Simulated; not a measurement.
An input for the program (GaS/GaS/GaS (GaSe type multilayer)):

```yaml
crystal:
  lattice:
    - [3.5928531271, 0.0, 0.0]
    - [-1.7964265635, 3.1115020801, 0.0]
    - [0.0, 0.0, 63.4]
  atoms:
    - { symbol: Ga, position: [0.3333333333, 0.6666666667, 0.3974337625] }
    - { symbol: Ga, position: [0.3333333333, 0.6666666667, 0.3587999291] }
    - { symbol: S, position: [0.6666666667, 0.3333333333, 0.4145756687] }
    - { symbol: S, position: [0.6666666667, 0.3333333333, 0.3415912293] }
    - { symbol: Ga, position: [0.6666666667, 0.3333333333, 0.5193081373] }
    - { symbol: Ga, position: [0.6666666667, 0.3333333333, 0.4806918627] }
    - { symbol: S, position: [0.3333333333, 0.6666666667, 0.5364400293] }
    - { symbol: S, position: [0.3333333333, 0.6666666667, 0.4635599707] }
    - { symbol: Ga, position: [0.3333333333, 0.6666666667, 0.6412000709] }
    - { symbol: Ga, position: [0.3333333333, 0.6666666667, 0.6025662375] }
    - { symbol: S, position: [0.6666666667, 0.3333333333, 0.6584087707] }
    - { symbol: S, position: [0.6666666667, 0.3333333333, 0.5854243313] }
  periodic: [true, true, false]
kpoints:
  mp_grid: { grid: [6, 6, 1] }
  band_path:
    path:
      - [0.0, 0.0, 0.0]
      - [0.5, 0.0, 0.0]
      - [0.3333333333, 0.3333333333, 0.0]
      - [0.0333333333, 0.0333333333, 0.0]
    npoints: 1
hamiltonian:
  xc: hse06
  pseudopotentials: { kind: paw, paw: { folder: soft_1 } }
scf:
  occupations: { method: fixed }
  n_extra_bands: 8
output:
  eigenvalues: true
  write_density: true
  write_potential: true
  elf: true
  volumetric_format: npy
```

```sh
dft run input.yaml --threads 3 --pin off --max-ram 92160MiB --backend cuda --events-out ev --progress --plain --runs-dir out --devices 1 --max-vram 13GiB
```

Q: Estimate wall time and host memory on 1 × NVIDIA H100 80GB HBM3 (shared by 6 runs) with 3 threads of AMD EPYC 7R13 (Zen 3), shared host.

It took 91 s; on shared hardware allow 46 s to 3 min. Peak host memory was 2.5 GiB. The sizes that set the cost: 13639 plane waves a state, 7 irreducible k points and 22 SCF cycles.

Exact exchange couples every pair of k points and filled bands, so it costs far more than a semilocal run.

[Paths, hosts, dates, memory and timing lines, banners, echoed tables and standing remarks are left out of the program output.]

[Logs are printed without paths, hosts, clocks, repeated set-up lines and the standing remarks that a program may print on its own settings, such as how far it seeks lower states.]

[Runs of the session that timed out or met a known fault of the program may be left out.]

[Cells called generated may have been cut or substituted from an entry of the Crystallography Open Database or the Materials Project.]

[Hosts, paths, dates, database ids (printed as entryN), source tags and the programs' standing remarks are cut or masked in the printed files.]
